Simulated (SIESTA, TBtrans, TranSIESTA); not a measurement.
# Transport through Sc chain with one Mg atom in line, part 4 of 4

Aim: the current through Sc chain with one Mg atom in line as the bias grows, with the potential solved under bias. The current runs along the third cell vector; the first and last atoms are layers of the leads.

SIESTA 5.4.2, TranSIESTA 5.4.2 and TBtrans 5.4.2; LDA, numerical atomic orbitals (DZP), PseudoDojo norm-conserving files converted to PSML; Green functions with half-infinite leads (the session's first sound run).

So far, transmission at the Fermi level: step 4 (T(E) at 0 V) 2.18; step 6 (bias -0.3 V) 1.56; step 8 (bias -0.6 V) 0.111.

## (11) Transmission and current under bias, bias -0.9 V

This step: LDA, numerical atomic orbitals (DZP), PseudoDojo norm-conserving files converted to PSML; open system by non-equilibrium Green functions (TBtrans 5.4.2).

TBT.fdf reads:

```
TS.Voltage -0.9 eV
%block TBT.k
  1 0 0 0.0
  0 1 0 0.0
  0 0 1 0.0
%endblock TBT.k
%block TBT.Contour.line
  from -2.0125 eV to 2.0125 eV
  delta 0.025 eV
  method mid-rule
%endblock TBT.Contour.line
TBT.T.Bulk true
TBT.DOS.Gf true
TBT.T.Eig 3
TBT.Elecs.Eta 0.0001 eV
TBT.DOS.A true
TBT.Current.Orb true
%include DEV.fdf
```

Command:

```sh
$ OMP_NUM_THREADS=1 mpirun -n 2 tbtrans TBT.fdf > main.tbt-0.9.out
```

The program printed:

```text
[set-up: chosen lines alone; mixer, timer, moment and ruler lines and repeats of a warning are left out throughout]
                           *  WELCOME TO TBtrans  *
reinit: Reading from file TBT.fdf
reinit: System Label: DEV
tbt: Number of transport k-points = 1
tbt: Electronic temperature (reference)             =  300.0000 K
tbt: Voltage                                        =   -0.9000 Volts
tbt:           >> Electrodes <<
tbt: >> Left
tbt:   Chemical shift                               =   -0.450000 eV
tbt:   Electronic temperature                       =  300.000000 K
[...]
tbt:   Chemical shift                               =    0.450000 eV
tbt:   Electronic temperature                       =  300.000000 K
tbt:   Electrode self-energy imaginary Eta          =  0.1000E-03 eV
ts:              >> TBtrans contour <<
 Left principal cell is perfect!
 Right principal cell is perfect!
Region (5): [A]-device
  [ 4 -- 8 ]
  [ 1 -- 3 ]
  [ 4 -- 5 ]
  [ 9 -- 11 ]
  [ 7 -- 8 ]
Region (3): [TRI] device region
tbt: [memory] sum of electrode and sparse: 735.832 kB
tbt: Estimated file size of DEV.TBT.nc: 2.931 MB
[...]
Currents (ensure entire Fermi function window):
Left -> Right, V [V] / I [A]: -.900000     V / -.332248E-04 A
Left -> Right, V [V] / P [W]: -.900000     V / -.153773E-04 W
```

Elapsed: 2.7 s, on 2 MPI ranks of Intel Xeon Platinum 8259CL at 2.50GHz (Skylake/Cascade Lake), shared host; peak memory 0.2 GiB.

One spin; bias -0.9 V; set to 0 where a lead has no channel. Transmission against energy, zero at the mean Fermi level:

energy (eV), transmission and a bar:
```
   -2.000       0.71 ###############
   -1.900       0.75 ################
   -1.800       0.79 ################
   -1.700       0.82 #################
   -1.600       0.85 ##################
   -1.500       0.88 ##################
   -1.400       0.90 ###################
   -1.300       0.91 ###################
   -1.200       0.92 ###################
   -1.100       0.92 ###################
   -1.000       0.93 ###################
   -0.900       0.93 ###################
   -0.800       0.93 ###################
   -0.700       0.94 ###################
   -0.600       0.94 ####################
   -0.500       0.94 ####################
   -0.400       0.96 ####################
   -0.300       0.99 #####################
   -0.225       1.00 #####################
   -0.200       0.99 #####################
   -0.100       0.07 #
    0.000       0.94 ###################
    0.100       0.97 ####################
    0.200       1.11 #######################
    0.250       1.45 ##############################
    0.300       0.99 ####################
    0.400       0.99 #####################
    0.500       1.00 #####################
    0.600       1.00 #####################
    0.700       0.97 ####################
    0.800       0.89 ##################
    0.900       0.77 ################
    1.000       0.64 #############
    1.100       0.49 ##########
    1.200       0.65 ##############
    1.300       0.86 ##################
    1.375       0.93 ###################
    1.400       0.92 ###################
    1.500       0.81 #################
    1.600       0.59 ############
    1.700       0.34 #######
    1.800       0.13 ###
    1.900       0.00 
    2.000       0.00
```

The current is -66.4 μA for both spins, so I/V is 0.953 G0. TBtrans prints one spin, half of that. It rests on the potential of the step before, which overshoots the leads' levels, so it shares that doubt.

## (12) Side by side

The series side by side:

| bias (V) | current (A, both spins) |
| --- | --- |
| -0.9 | -6.64e-5 |
| -0.6 | -5.46e-5 |
| -0.3 | -3.33e-5 |

The runs together. Transmission against energy, zero at the mean Fermi level:

| energy (eV) | -0.9 | -0.6 | -0.3 |
| --- | --- | --- | --- |
| -2.000 | 0.708 | 0.826 | 0.853 |
| -1.900 | 0.749 | 0.851 | 0.885 |
| -1.800 | 0.788 | 0.877 | 0.912 |
| -1.700 | 0.824 | 0.900 | 0.935 |
| -1.600 | 0.855 | 0.920 | 0.952 |
| -1.500 | 0.878 | 0.935 | 0.965 |
| -1.400 | 0.896 | 0.946 | 0.975 |
| -1.300 | 0.908 | 0.955 | 0.981 |
| -1.200 | 0.915 | 0.961 | 0.985 |
| -1.100 | 0.921 | 0.966 | 0.988 |
| -1.000 | 0.925 | 0.970 | 0.991 |
| -0.900 | 0.929 | 0.974 | 0.993 |
| -0.800 | 0.933 | 0.978 | 0.994 |
| -0.700 | 0.938 | 0.982 | 0.995 |
| -0.600 | 0.942 | 0.985 | 0.996 |
| -0.500 | 0.943 | 0.987 | 0.996 |
| -0.400 | 0.964 | 0.986 | 0.994 |
| -0.300 | 0.991 | 0.990 | 0.990 |
| -0.225 | 0.999 | 0.993 | 0.980 |
| -0.200 | 0.994 | 0.995 | 0.980 |
| -0.150 | 0.907 | 0.997 | 1.00 |
| -0.100 | 0.0696 | 0.988 | 1.26 |
| 0.000 | 0.938 | 0.111 | 1.56 |
| 0.100 | 0.973 | 1.20 | 1.60 |
| 0.200 | 1.11 | 1.77 | 1.88 |
| 0.250 | 1.45 | 2.10 | 2.03 |
| 0.300 | 0.987 | 2.39 | 2.19 |
| 0.375 | 0.992 | 2.59 | 2.40 |
| 0.400 | 0.993 | 2.50 | 2.47 |
| 0.500 | 0.998 | 0.990 | 2.73 |
| 0.525 | 0.999 | 0.991 | 2.76 |
| 0.600 | 0.996 | 0.988 | 0.943 |
| 0.700 | 0.969 | 0.967 | 0.924 |
| 0.800 | 0.889 | 0.919 | 0.902 |
| 0.900 | 0.766 | 0.850 | 0.876 |
| 1.000 | 0.641 | 0.776 | 0.847 |
| 1.100 | 0.490 | 0.708 | 0.816 |
| 1.200 | 0.655 | 0.643 | 0.787 |
| 1.300 | 0.863 | 0.708 | 0.760 |
| 1.375 | 0.925 | 0.897 | 0.739 |
| 1.400 | 0.923 | 0.925 | 0.726 |
| 1.500 | 0.811 | 0.896 | 0.962 |
| 1.600 | 0.594 | 0.721 | 0.937 |
| 1.700 | 0.339 | 0.508 | 0.777 |
| 1.800 | 0.132 | 0.308 | 0.741 |
| 1.900 | 0 | 0.130 | 0.606 |
| 2.000 | 0 | 0.0783 | 0.334 |

## (13) The I-V curve

This step: LDA, numerical atomic orbitals (DZP), PseudoDojo norm-conserving files converted to PSML; open system by non-equilibrium Green functions (SIESTA post-processed).

The currents of all voltages are gathered, beside the estimate that a fixed zero-bias T(E) would give.

The current through one cell, both spins by bias:

| bias (V) | self-consistent (μA) | from the zero-bias transmission (μA) |
| --- | --- | --- |
| 0.000 | 0 | 0 |
| -0.300 | -33.3 | -49.5 |
| -0.600 | -54.6 | -89.9 |
| -0.900 | -66.4 | -125 |

## (14) What came out

```yaml
conductance_first_run: 2.17 G₀
current_at_minus_0p9_v_first_run: -66.4 μA
```

The junction conducts 2.17 G0 at zero bias and carries -66.4 μA at -0.9 V. The junction passes 55 % of what the lead's channels allow. At -0.9 V the self-consistent current is 0.53 times what the zero-bias transmission gives. Under bias the potential overshoots the leads' levels inside the junction. The geometry stands as built, unrelaxed; at zero bias the first case bears forces up to 1.4 eV/Å on atoms away from the electrode layers. No spin polarisation was allowed, although thin structures of Sc can carry moments. The leads are evenly spaced chains of single atoms, an idealisation: real ones can dimerise or buckle, and some carry moments.

[Logs are printed without paths, hosts, clocks, repeated set-up lines and the standing remarks that a program may print on its own settings, such as how far it seeks lower states.]

[Hosts, paths, dates, database ids (printed as entryN), source tags and the programs' standing remarks are cut or masked in the printed files.]

[The hand estimate by Mott's formula is printed only where it lies within 25 % of the full integral.]
